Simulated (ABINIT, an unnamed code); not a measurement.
# ZnCdTeSe (zincblende [001] superlattice) (Pmm2): changed settings of a GW run in ABINIT

A base run on ZnCdTeSe (zincblende [001] superlattice) (Pmm2), then changed inputs.

Main program and level: ABINIT 10.8.3; LDA and many-body steps on it, plane waves.

The structure was built from a prototype and need not be the compound's stable phase.

## 1. Starting point

Symmetry: Pmm2, No. 25, orthorhombic system. The conventional cell has a = 4.207 Å, b = 4.255 Å, c = 6.018 Å, α = 90.00°, β = 90.00°, γ = 90.00°. Cd has 2 Se at 2.61 Å and 2 Te at 2.74 Å nearest. Nearest to Se lie 2 Zn at 2.46 Å and 2 Cd at 2.61 Å. Zn has 2 Se at 2.46 Å and 2 Te at 2.58 Å nearest. Nearest to Te lie 2 Zn at 2.58 Å and 2 Cd at 2.74 Å. It derives from CdSe. Farther neighbours and most contacts between anions are not listed.

Structure file:

```cif
data_structure
_symmetry_space_group_name_H-M 'Pmm2'
_symmetry_Int_Tables_number 25
_cell_length_a 4.2068
_cell_length_b 4.2554
_cell_length_c 6.0178
_cell_angle_alpha 90.000
_cell_angle_beta 90.000
_cell_angle_gamma 90.000
_cell_volume 107.73
loop_
_atom_site_label
_atom_site_type_symbol
_atom_site_symmetry_multiplicity
_atom_site_Wyckoff_symbol
_atom_site_fract_x
_atom_site_fract_y
_atom_site_fract_z
_atom_site_occupancy
Cd1 Cd 1 a 0.00000 0.00000 0.85610 1
Se1 Se 1 b 0.00000 0.50000 0.60523 1
Zn1 Zn 1 d 0.50000 0.50000 0.39187 1
Te1 Te 1 c 0.50000 0.00000 0.14845 1
```

The structure was relaxed with LDA. The structure type comes from a generator and need not be one that this composition takes. The runs that relaxed it are not among those shown. Spin-orbit coupling is left out unless a step names it.

## 2. Screening, 4×4×2 mesh, 135 bands, screening to 176.9 eV

This step: ABINIT 10.8.3; RPA screening on LDA, plane waves, norm-conserving pseudopotentials.

The RPA dielectric matrix is built and inverted for each q.

run.abi

```
acell 3*1.0 Angstrom
rprim 
  4.255382961394 0.000000000000 0.000000000000
  0.000000000000 4.206841292762 0.000000000000
  0.000000000000 0.000000000000 6.017789076836
ntypat 4
znucl 48 34 30 52
natom 4
typat 1 2 3 4
xred 
  0.000000000000 0.000000000000 0.143895198436
  0.500000000000 0.000000000000 0.394773256950
  0.500000000000 0.500000000000 0.608127872550
  0.000000000000 0.500000000000 0.851553511565
pp_dirpath "pseudos"
pseudos "Cd.upf, Se.upf, Zn.upf, Te.upf"
ecut 48
ngkpt 4 4 2
nshiftk 1
shiftk 0 0 0
kptopt 1
chksymbreak 0
istwfk *1
occopt 1
irdwfk 1
optdriver 3
nband 135
ecuteps 6.5
inclvkb 2
awtr 1
symchi 1
indata_prefix "in"
outdata_prefix "out"
tmpdata_prefix "tmp"
```

On the command line:

```
$ OMP_NUM_THREADS=1 mpirun -n 4 abinit run.abi > log
```

Output:

```text
.Version 10.8.3 of ABINIT. v10.8.2 released Aug 2026.

 Symmetries : space group Pm m 2 (# 25); Bravais oP (primitive ortho.)
[... echo of the input left out ...]
== DATASET  1 ==================================================================
-   mpi_nproc: 4, omp_nthreads: 1 (-1 if OMP is not activated)

--- !DatasetInfo
iteration_state: {dtset: 1, }
dimensions: {natom: 4, nkpt: 18, mband: 135, nsppol: 1, nspinor: 1, nspden: 1, mpw: 11595, }
cutoff_energies: {ecut:  48.0, pawecutdg:  -1.0, }
electrons: {nelect:   8.80000000E+01, charge:   0.00000000E+00, occopt:   1.00000000E+00, tsmear:   1.00000000E-02, }

 SCREENING: Calculation of the susceptibility and dielectric matrices

 Based on a program developped by R.W. Godby, V. Olevano, G. Onida, and L. Reining.
 Incorporated in ABINIT by V. Olevano, G.-M. Rignanese, and M. Torrent.
.Using double precision arithmetic ; gwpc =  8

[... cell and pseudopotentials left out ...]
--------------------------------------------------------------------------------

 ==== K-mesh for the wavefunctions ====
 Number of points in the irreducible wedge :    18
[... list of points left out ...]
 Together with  4 symmetry operations and time-reversal symmetry
 yields    32 points in the full Brillouin Zone.

 ==== Q-mesh for the screening function ====
 Number of points in the irreducible wedge :    18
[... list of points left out ...]
 Together with  4 symmetry operations and time-reversal symmetry
 yields    32 points in the full Brillouin Zone.

 setmesh: FFT mesh size selected  =    36x   36x   50
          total number of points  =        64800

 vcoul_init : cutoff-mode = AUXILIARY_FUNCTION
 q-points for optical limit:   1
     1)      0.000010    0.000020    0.000030

- screening: taking advantage of time-reversal symmetry
- Maximum band index for partially occupied states nbvw = 44
- Remaining bands to be divided among processors   nbcw = 91
- Number of bands treated by each node ~22

 Number of electrons calculated from density =   88.0000; Expected =   88.0000
 average of density, n =  0.121047
 r_s =    1.2541
 omega_plasma =   33.5608 [eV]

 calculating chi0 at frequencies [eV] :
  1    0.000000E+00    0.000000E+00
  2    0.000000E+00    3.356084E+01

--------------------------------------------------------------------------------
  q-point number  1        q = ( 0.000000, 0.000000, 0.000000) [r.l.u.]
--------------------------------------------------------------------------------
[... chi0 elements left out ...]
 For q-point:  0.000010 0.000020 0.000030
  dielectric constant =  46.8289
  dielectric constant without local fields =  48.7251

  Average fulfillment of the sum rule on Im[epsilon] for q-point    1 :     32.23  [%]
[... wings left out ...]
  q-point number  2        q = ( 0.250000, 0.000000, 0.000000) [r.l.u.]
--------------------------------------------------------------------------------
[... chi0 elements left out ...]
  Average fulfillment of the sum rule on Im[epsilon] for q-point    2 :     38.36  [%]

 [... 16 further q-points ...]
```

Elapsed: 15 min, on 4 MPI ranks of Arm Neoverse V1, shared host; peak memory 6.1 GiB; 59 min of CPU time.

Numbers from this step:

| Quantity | Value |
| --- | --- |
| ε∞ with local fields, on this mesh, along the program's q direction | 46.83 |
| the same without local fields | 48.73 |
| plasma frequency | 33.56 eV |
| plane waves in the screening matrix | 585 |

Local fields lower ε∞ by 4 %. On a Γ-centred mesh this coarse the value itself is usually too large, while a short band sum pulls it down.

## 3. Base

The self-energy is evaluated for the states that the input lists, and the levels follow from it, in one-shot runs by the linearised quasiparticle equation.

This step: G0W0 on LDA, plane waves, norm-conserving pseudopotentials.

run.abi, as its differences from that of step 2:

```diff
@@ -25,8 +25,15 @@
 irdwfk 1
-optdriver 3
+optdriver 4
 nband 135
+gwcalctyp 0
+ecutsigx 48
+symsigma 1
+nkptgw 1
+kptgw 
+  0.0000000000 0.0000000000 0.0000000000
+bdgw 
+  43 46
 ecuteps 6.5
-inclvkb 2
-awtr 1
-symchi 1
+irdscr 1
+ppmodel 1
 indata_prefix "in"
```

Output:

```text
.Version 10.8.3 of ABINIT. v10.8.2 released Aug 2026.

 Symmetries : space group Pm m 2 (# 25); Bravais oP (primitive ortho.)
[... echo of the input left out ...]
== DATASET  1 ==================================================================
-   mpi_nproc: 4, omp_nthreads: 1 (-1 if OMP is not activated)

--- !DatasetInfo
iteration_state: {dtset: 1, }
dimensions: {natom: 4, nkpt: 18, mband: 135, nsppol: 1, nspinor: 1, nspden: 1, mpw: 11595, }
cutoff_energies: {ecut:  48.0, pawecutdg:  -1.0, }
electrons: {nelect:   8.80000000E+01, charge:   0.00000000E+00, occopt:   1.00000000E+00, tsmear:   1.00000000E-02, }

 SIGMA: Calculation of the GW corrections

 Based on a program developped by R.W. Godby, V. Olevano, G. Onida, and L. Reining.
 Incorporated in ABINIT by V. Olevano, G.-M. Rignanese, and M. Torrent.
.Using double precision arithmetic ; gwpc =  8

[... cell and pseudopotentials left out ...]
--------------------------------------------------------------------------------

 ==== K-mesh for the wavefunctions ====
 Number of points in the irreducible wedge :    18
[... list of points left out ...]
 Together with  4 symmetry operations and time-reversal symmetry
 yields    32 points in the full Brillouin Zone.

 ==== Q-mesh for screening function ====
 Number of points in the irreducible wedge :    18
[... list of points left out ...]
 Together with  4 symmetry operations and time-reversal symmetry
 yields    32 points in the full Brillouin Zone.

 vcoul_init : cutoff-mode = AUXILIARY_FUNCTION
 q-points for optical limit:   1
     1)      0.000010    0.000020    0.000030
 setmesh: FFT mesh size selected  =    54x   50x   72
          total number of points  =       194400

 Number of electrons calculated from density =   88.0000; Expected =   88.0000
 average of density, n =  0.121047
 r_s =    1.2541
 omega_plasma =   33.5608 [eV]

 === KS Band Gaps ===
  >>>> For spin  1
   Minimum direct gap =   0.4671 [eV], located at k-point      :   0.0000  0.0000  0.0000
   Fundamental gap    =   0.4671 [eV], Top of valence bands at :   0.0000  0.0000  0.0000
                                       Bottom of conduction at :   0.0000  0.0000  0.0000
 SIGMA fundamental parameters:
 PLASMON POLE MODEL  1
 number of plane-waves for SigmaX                11551
 number of plane-waves for SigmaC and W            585
 number of plane-waves for wavefunctions         11551
 number of bands                                   135
 number of independent spin polarizations            1
 number of spinorial components                      1
 number of k-points in IBZ                          18
 number of q-points in IBZ                          18
 number of symmetry operations                       4
 number of k-points in BZ                           32
 number of q-points in BZ                           32
 number of frequencies for dSigma/dE                 9
 frequency step for dSigma/dE [eV]                0.25
 number of omega for Sigma on real axis              0
 max omega for Sigma on real axis  [eV]           0.00
 zcut for avoiding poles [eV]                     0.10

 EPSILON^-1 parameters (SCR file):
 dimension of the eps^-1 matrix on file            585
 dimension of the eps^-1 matrix used               585
 number of plane-waves for wavefunctions         11551
 number of bands                                   135
 number of q-points in IBZ                          18
 number of frequencies                               2
 number of real frequencies                          1
 number of imag frequencies                          1

 matrix elements of self-energy operator (all in [eV])

 Perturbative Calculation

--- !SelfEnergy_ee
iteration_state: {dtset: 1, }
kpoint     : [   0.000,    0.000,    0.000, ]
spin       : 1
KS_gap     :    0.467
QP_gap     :    1.289
Delta_QP_KS:    0.822
data: !SigmaeeData |
     Band     E0 <VxcDFT>   SigX SigC(E0)      Z dSigC/dE  Sig(E)    E-E0       E
       43   5.043 -16.021 -17.909   1.986   0.799  -0.252 -15.943   0.078   5.121
       44   5.219 -15.538 -17.355   1.890   0.799  -0.251 -15.480   0.058   5.276
       45   5.686 -13.075  -8.859  -3.132   0.812  -0.232 -12.195   0.880   6.566
       46   7.668 -11.132  -6.979  -3.444   0.814  -0.228 -10.555   0.577   8.245

== END DATASET(S) ==============================================================
================================================================================

 -outvars: echo values of variables after computation  --------
           etotal      0.0000000000E+00
            nband         135
             nkpt          18
          spgroup          25
 [... the other variables as echoed above ...]

 Calculation completed.
```

Run time: 48 s. Hardware: 4 MPI ranks; peak memory 4.5 GiB.

Numbers from this step:

```yaml
g0w0_gap_on_the_points_computed: 1.29 eV
starting_gap_on_the_mesh: 0.4669 eV
k_of_the_valence_top: 0, 0, 0
k_of_the_conduction_bottom: 0, 0, 0
z_at_the_valence_top: 0.799
z_at_the_conduction_bottom: 0.812
least_direct_g0w0_gap_on_the_computed_points: 1.29 eV
```

The gap on the mesh goes from 0.47 eV to 1.29 eV, a correction of +0.82 eV.

## 4. Smaller part of the screening matrix

run.abi, as its differences from that of step 3:

```diff
@@ -35,3 +35,3 @@
   43 46
-ecuteps 6.5
+ecuteps 3.2
 irdscr 1
```

Output:

```text
.Version 10.8.3 of ABINIT. v10.8.2 released Aug 2026.

 Symmetries : space group Pm m 2 (# 25); Bravais oP (primitive ortho.)
[... echo of the input left out ...]
== DATASET  1 ==================================================================
-   mpi_nproc: 4, omp_nthreads: 1 (-1 if OMP is not activated)

--- !DatasetInfo
iteration_state: {dtset: 1, }
dimensions: {natom: 4, nkpt: 18, mband: 135, nsppol: 1, nspinor: 1, nspden: 1, mpw: 11595, }
cutoff_energies: {ecut:  48.0, pawecutdg:  -1.0, }
electrons: {nelect:   8.80000000E+01, charge:   0.00000000E+00, occopt:   1.00000000E+00, tsmear:   1.00000000E-02, }

 SIGMA: Calculation of the GW corrections

 Based on a program developped by R.W. Godby, V. Olevano, G. Onida, and L. Reining.
 Incorporated in ABINIT by V. Olevano, G.-M. Rignanese, and M. Torrent.
.Using double precision arithmetic ; gwpc =  8

[... cell and pseudopotentials left out ...]
--------------------------------------------------------------------------------

 ==== K-mesh for the wavefunctions ====
 Number of points in the irreducible wedge :    18
[... list of points left out ...]
 Together with  4 symmetry operations and time-reversal symmetry
 yields    32 points in the full Brillouin Zone.

 ==== Q-mesh for screening function ====
 Number of points in the irreducible wedge :    18
[... list of points left out ...]
 Together with  4 symmetry operations and time-reversal symmetry
 yields    32 points in the full Brillouin Zone.

 vcoul_init : cutoff-mode = AUXILIARY_FUNCTION
 q-points for optical limit:   1
     1)      0.000010    0.000020    0.000030
 setmesh: FFT mesh size selected  =    54x   50x   72
          total number of points  =       194400

 Number of electrons calculated from density =   88.0000; Expected =   88.0000
[...]
number of k-points in IBZ                          18
 number of q-points in IBZ                          18
 number of symmetry operations                       4
 number of k-points in BZ                           32
 number of q-points in BZ                           32
 number of frequencies for dSigma/dE                 9
 frequency step for dSigma/dE [eV]                0.25
 number of omega for Sigma on real axis              0
 max omega for Sigma on real axis  [eV]           0.00
 zcut for avoiding poles [eV]                     0.10

 EPSILON^-1 parameters (SCR file):
 dimension of the eps^-1 matrix on file            585
 dimension of the eps^-1 matrix used               205
 number of plane-waves for wavefunctions         11551
 number of bands                                   135
 number of q-points in IBZ                          18
 number of frequencies                               2
 number of real frequencies                          1
 number of imag frequencies                          1

 matrix elements of self-energy operator (all in [eV])

 Perturbative Calculation

--- !SelfEnergy_ee
iteration_state: {dtset: 1, }
kpoint     : [   0.000,    0.000,    0.000, ]
spin       : 1
KS_gap     :    0.467
QP_gap     :    1.290
Delta_QP_KS:    0.823
data: !SigmaeeData |
     Band     E0 <VxcDFT>   SigX SigC(E0)      Z dSigC/dE  Sig(E)    E-E0       E
       43   5.043 -16.021 -17.909   1.977   0.800  -0.250 -15.950   0.071   5.114
       44   5.219 -15.538 -17.355   1.884   0.801  -0.249 -15.484   0.053   5.272
       45   5.686 -13.075  -8.859  -3.137   0.812  -0.231 -12.199   0.876   6.562
       46   7.668 -11.132  -6.979  -3.463   0.815  -0.227 -10.570   0.562   8.230

== END DATASET(S) ==============================================================
================================================================================

 -outvars: echo values of variables after computation  --------
           etotal      0.0000000000E+00
            nband         135
             nkpt          18
          spgroup          25
 [... the other variables as echoed above ...]

 Calculation completed.
```

Elapsed: 15 s, on 4 MPI ranks; peak memory 3.2 GiB.

Numbers from this step:

| Quantity | Value |
| --- | --- |
| G0W0 gap on the points computed | 1.29 eV |
| starting gap on the mesh | 0.4669 eV |
| k of the valence top | 0, 0, 0 |
| k of the conduction bottom | 0, 0, 0 |
| Z at the valence top | 0.801 |
| Z at the conduction bottom | 0.812 |
| least direct G0W0 gap on the computed points | 1.29 eV |

## 5. The runs together

Times are wall times on 4 MPI ranks of Arm Neoverse V1, shared host, good to a factor of about two. A run's time includes the screening step that it read.

```
                                 run   mesh  bands  screening cutoff (eV)  DFT gap (eV)  gap on the mesh (eV)  direct (eV)  ε∞ used    time
                                base  4×4×2    135                  176.9         0.467                 1.290        1.290    46.83  16 min
smaller part of the screening matrix  4×4×2    135                   87.1         0.467                 1.290        1.290    46.83  15 min
```

## 6. Results

- base: 1.290 eV
- smaller part of the screening matrix: 1.290 eV
- known limits: not at the basis limit; mesh may overstate the screening; no spin-orbit coupling; coarse k mesh

In words: Smaller part of the screening matrix: no change against base (keys changed: ecuteps). Bands and cutoff are finite, so the gap is not at the basis limit. The miss can reach some tenths of an eV and take either sign; the mesh is an error of its own. In the G0W0 runs levels were corrected at 1 k point alone, so a gap called «on the mesh» is the least over those, and an edge elsewhere would be missed. The 4×4×2 mesh is coarse for this cell, which bears on the long-range parts of exchange and screening. For the LDA start: The RPA ε∞ on this mesh reaches over 25; with a narrow direct gap a coarse mesh can overstate it, and the correction is then too small. The many-body steps are scalar-relativistic: spin-orbit coupling is not in them.

[Paths, hosts, dates, memory and timing lines, banners, echoed tables and standing remarks are left out of the program output.]

[Logs are printed without paths, hosts, clocks, repeated set-up lines and the standing remarks that a program may print on its own settings, such as how far it seeks lower states.]

[Runs of the session that timed out or met a known fault of the program may be left out.]

[Hosts, paths, dates, database ids (printed as entryN), source tags and the programs' standing remarks are cut or masked in the printed files.]

[G0W0 gaps are taken among the corrected bands and points alone; a level outside them can change the order at an edge.]

[Where the unnamed code stands beside ABINIT at settings called matched, ABINIT's density can come from a denser mesh and the files from another edition; pairs whose starting gaps differed by over 0.03 eV were left out, so agreement reads better than it is.]
